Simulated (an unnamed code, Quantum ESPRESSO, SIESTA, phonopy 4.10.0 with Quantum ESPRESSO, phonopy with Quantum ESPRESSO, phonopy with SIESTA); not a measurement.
# K3TeF (Pm-3m): zone-centre modes from displaced atoms

Is this structure of K3TeF (Pm-3m) stable at the zone centre?

Program: Quantum ESPRESSO 7.5. Level of theory: DFT PBE, scalar-relativistic, plane waves, SSSP efficiency pseudopotentials (first level). Results are calculated unless marked as measured.

Most raw output is cut from this account.

The structure was built from a prototype and need not be the compound's stable phase.

## Step 1: The structure

Symmetry: Pm-3m, No. 221, cubic system. The conventional cell has a = 6.821 Å, b = 6.821 Å, c = 6.821 Å, α = 90.00°, β = 90.00°, γ = 90.00°. Nearest to F lie 12 K at 4.82 Å. Te has 6 K at 3.41 Å nearest. Nearest to K lie 2 Te at 3.41 Å. Farther neighbours and most contacts between anions are not listed.

## Step 2: A first look

A cheap run with smearing and empty bands tells whether the crystal has a gap, which sets the smearing width and the k meshes later on.

This step: DFT PBE, scalar-relativistic, plane waves, PAW; PAW set soft_1 (unnamed code).

File input.yaml:

```yaml
crystal:
  lattice:
    - [6.821, 0.0, 0.0]
    - [0.0, 6.821, 0.0]
    - [0.0, 0.0, 6.821]
  atoms:
    - { symbol: F, position: [0.0, 0.0, 0.0] }
    - { symbol: Te, position: [0.5, 0.5, 0.5] }
    - { symbol: K, position: [0.5, 0.5, 0.0] }
    - { symbol: K, position: [0.5, 0.0, 0.5] }
    - { symbol: K, position: [0.0, 0.5, 0.5] }
kpoints:
  mp_grid: { grid: [4, 4, 4] }
hamiltonian:
  xc: pbe
  pseudopotentials: { kind: paw, paw: { folder: soft_1 } }
scf:
  occupations: { method: gaussian, width: 0.1 }
output:
  forces: true
  stress: true
  eigenvalues: true
```

The run is started by

```bash
> dft run input.yaml --threads 4 --pin off --max-ram 9216MiB --backend cpu --events-out ev --progress --plain --runs-dir out
```

Wall time 1.9 s (4 threads of Arm Neoverse V1, shared host); peak memory 0.6 GiB.

Worked out from the results:

```yaml
pressure: -0.7298 GPa
gap_on_the_k_mesh: 1.688 eV
volume_per_atom: 63.47 Å³
```

A gap of 1.7 eV opens on this mesh, so the crystal is taken as an insulator; the start stands at -0.73 GPa.

## Step 3: Relaxing the cell, Quantum ESPRESSO PBE

A level has its own equilibrium cell, which is sought here. Plane waves with SSSP efficiency potentials: the basis doesn't move with the atoms and converges with the cutoff.

This step: DFT PBE, scalar-relativistic, plane waves, SSSP efficiency pseudopotentials (Quantum ESPRESSO 7.5).

File relax.py:

```python
import os
import numpy as np
from ase.io import read, write
from ase.calculators.espresso import Espresso, EspressoProfile
from ase.constraints import FixSymmetry
from ase.optimize import BFGS
from ase.filters import FrechetCellFilter

def calculator(label):
    return Espresso(profile=EspressoProfile(command='mpirun -n 4 pw.x -nk 4', pseudo_dir=os.path.abspath('pseudo')), directory=label,
                    pseudopotentials={'F': 'F.upf', 'Te': 'Te.upf', 'K': 'K.upf'}, kpts=(4, 4, 4),
                    input_data=dict(ecutwfc=81.0, ecutrho=648.0, occupations='smearing', smearing='gaussian', degauss=0.002, conv_thr=1e-10,
                                    mixing_beta=0.7, electron_maxstep=200, tprnfor=True, tstress=True, disk_io='none'))

atoms = read('POSCAR')
atoms.set_constraint(FixSymmetry(atoms, symprec=1e-3))
atoms.calc = calculator('relax')
opt = BFGS(FrechetCellFilter(atoms), trajectory='relax.traj')
if not opt.run(fmax=0.002, steps=80):
    raise RuntimeError('relaxation not converged')
print('cell', atoms.cell.cellpar().round(4), 'volume per atom', round(atoms.get_volume() / len(atoms), 4))
```

File POSCAR:

```
F  Te K 
 1.0000000000000000
     6.8209999999999997    0.0000000000000000    0.0000000000000000
     0.0000000000000000    6.8209999999999997    0.0000000000000000
     0.0000000000000000    0.0000000000000000    6.8209999999999997
 F   Te  K  
   1   1   3
Direct
  0.0000000000000000  0.0000000000000000  0.0000000000000000
  0.5000000000000000  0.5000000000000000  0.5000000000000000
  0.5000000000000000  0.5000000000000000  0.0000000000000000
  0.5000000000000000  0.0000000000000000  0.5000000000000000
  0.0000000000000000  0.5000000000000000  0.5000000000000000
```

The run is started by

```bash
> python relax.py
```

Step by step:

```csv
step,energy less that of the first step (eV),volume (Å³)
1,0.0000,317.35
2,-0.0036,316.55
3,-0.0817,280.76
4,-0.0829,284.27
5,-0.0829,283.87
```

```csv
"conventional cell, symmetrised",before,after,change
a (Å),6.821,6.572,-3.6 %
b (Å),6.821,6.572,-3.6 %
c (Å),6.821,6.572,-3.6 %
volume (Å³/atom),63.47,56.77,-10.6 %
```

The relaxed structure:

```
CELL_PARAMETERS angstrom
6.57211 0.00000 0.00000
0.00000 6.57211 0.00000
0.00000 0.00000 6.57211
ATOMIC_POSITIONS crystal
F 0.00000 0.00000 0.00000
Te 0.50000 0.50000 0.50000
K 0.50000 0.50000 0.00000
K 0.50000 0.00000 0.50000
K 0.00000 0.50000 0.50000
```

Worked out from the results:

```yaml
volume_per_atom: 56.77 Å³
```

The cutoff is raised for this step, since the stress converges more slowly than the forces and a low one would shrink the cell.

## Step 4: Forces on displaced atoms, Quantum ESPRESSO PBE (own cell)

At the zone centre all cells move alike, so single atoms of the unit cell are moved, by 0.03 Å along the few directions that symmetry leaves unlike.

File forces.py:

```python
import os
import numpy as np
from ase.io import read, write
from ase.calculators.espresso import Espresso, EspressoProfile
from glob import glob

def calculator(label):
    return Espresso(profile=EspressoProfile(command='mpirun -n 4 pw.x -nk 4', pseudo_dir=os.path.abspath('pseudo')), directory=label,
                    pseudopotentials={'F': 'F.upf', 'Te': 'Te.upf', 'K': 'K.upf'}, kpts=(4, 4, 4),
                    input_data=dict(ecutwfc=60.0, ecutrho=480.0, occupations='smearing', smearing='gaussian', degauss=0.002, conv_thr=1e-10,
                                    mixing_beta=0.7, electron_maxstep=200, tprnfor=True, tstress=False, disk_io='none'))

forces = []
for name in sorted(glob('POSCAR-*')):
    atoms = read(name, format='vasp')
    atoms.calc = calculator(name.replace('POSCAR', 'disp'))
    forces.append(atoms.get_forces())
    print(name, 'energy', round(atoms.get_potential_energy(), 6), 'eV  largest force', round(float(abs(forces[-1]).max()), 5), 'eV/A', flush=True)
np.save('forces.npy', np.array(forces))
```

File POSCAR:

```
F  Te K 
 1.0000000000000000
     6.5721110999999981    0.0000000000000000    0.0000000000000000
     0.0000000000000000    6.5721110999999981    0.0000000000000000
     0.0000000000000000    0.0000000000000000    6.5721110999999981
 F   Te  K  
   1   1   3
Direct
  0.0000000000000000  0.0000000000000000  0.0000000000000000
  0.5000000000000000  0.5000000000000000  0.5000000000000000
  0.5000000000000000  0.5000000000000000  0.0000000000000000
  0.5000000000000000  0.0000000000000000  0.5000000000000000
  0.0000000000000000  0.5000000000000000  0.5000000000000000
```

File displace.py:

```python
import phonopy
from phonopy.interface.calculator import read_crystal_structure, write_supercells_with_displacements

cell, info = read_crystal_structure('POSCAR', interface_mode='vasp')
ph = phonopy.Phonopy(cell, supercell_matrix=[1, 1, 1], primitive_matrix='P')
ph.generate_displacements(distance=0.03)
write_supercells_with_displacements('vasp', ph.supercell, ph.supercells_with_displacements)
ph.save('phonopy_disp.yaml')
print(len(ph.supercells_with_displacements), 'displaced supercells of', len(ph.supercell), 'atoms')
```

The run is started by

```bash
> python displace.py
> python forces.py
```

The largest force components lie between 0.010 and 0.10 eV/Å. The forces are taken at 60 Ry, well under the cutoff of the relaxation, so they carry a larger basis error.

## Step 5: From forces to phonons, Quantum ESPRESSO PBE (own cell)

Forces over shifts give the constants, symmetry fills in the rest, and the drift of the forces is removed so that the acoustic modes vanish at Γ.

File phonons.py:

```python
import numpy as np
import phonopy

ph = phonopy.load('phonopy_disp.yaml', produce_fc=False, is_nac=False)
f = np.load('forces.npy')
ph.forces = f - f.mean(axis=1, keepdims=True)
ph.produce_force_constants()
ph.symmetrize_force_constants()
ph.run_qpoints([[0, 0, 0]])
print('THz', np.round(ph.qpoints.frequencies[0], 3))
ph.set_irreps([0, 0, 0], degeneracy_tolerance=0.05)
ph.show_irreps()
```

The run is started by

```bash
> python phonons.py
```

Worked out from the results:

```yaml
highest_optical_zone_centre_mode_no_lo_to_term: 177.9 cm⁻¹
lowest_optical_zone_centre_mode: -86.54 cm⁻¹
```

No LO-TO term; unit eigenvectors of the mass-weighted matrix. The modes at Γ (shares of kinetic energy by element, %) (negative means imaginary):

```csv
mode,frequency (cm⁻¹),symmetry,F %,Te %,K %
1,-86.5,T1u,69,1,30
2,-86.5,T1u,69,1,30
3,-86.5,T1u,69,1,30
4,-40.1,T2u,0,0,100
5,-40.1,T2u,0,0,100
6,-40.1,T2u,0,0,100
7,0.0,T1u,7,48,44
8,0.0,T1u,7,48,44
9,0.0,T1u,7,48,44
10,65.0,T1u,24,32,44
11,65.0,T1u,24,32,44
12,65.0,T1u,24,32,44
13,177.9,T1u,0,18,81
14,177.9,T1u,0,18,81
15,177.9,T1u,0,18,81
```

Displacements in mode 3 (-86.5 cm⁻¹), the largest set to 1:
```
F1  -0.17  0.43  1.00
Te2 -0.01  0.02  0.05
K3   0.06 -0.14  0.02
K4   0.06  0.01 -0.33
K5   0.00 -0.14 -0.33
```

Displacements in mode 13 (177.9 cm⁻¹), the largest set to 1:
```
F1   0.00  0.00 -0.04
Te2  0.00  0.00 -0.26
K3   0.00  0.00  1.00
K4   0.00 -0.02 -0.06
K5   0.00  0.00 -0.06
```

The lowest optical mode at Γ is imaginary, 87i cm⁻¹.

## Step 6: Results

| Item | Value |
| --- | --- |
| space group after relaxation | Pm-3m |
| highest optical zone-centre mode (no LO-TO term) (first level) | 177.9 cm⁻¹ |

In words: With Quantum ESPRESSO PBE the optical modes of K3TeF at the zone centre run from 87i to 178 cm⁻¹, so the structure is a saddle point at this level. Without the LO-TO term the highest polar mode is the transverse one. Run on this crystal but set aside and not shown: SIESTA PBE DZP (a faulty published potential; it missed the first level by 26 % in the root mean square). No LO-TO term was added to the displaced-cell results, so polar modes near Γ lack their splitting. Left out of this account: PBE with numerical atomic orbitals (DZP), PseudoDojo NC converted to PSML, since a potential file or the pair correction is known to be faulty here. What is said of the levels holds for those shown. These are harmonic frequencies at zero temperature: anharmonic shifts and linewidths and thermal expansion are left out. Spin-orbit coupling is left out, which can matter for the heavy elements here. The structure is a hypothetical one, built on a prototype.

[Host names and launcher messages were left out of these logs when they were recorded.]

[Logs are printed without paths, hosts, clocks, repeated set-up lines and the standing remarks that a program may print on its own settings, such as how far it seeks lower states.]

[Hosts, paths, dates, database ids (printed as entryN), source tags and the programs' standing remarks are cut or masked in the printed files.]
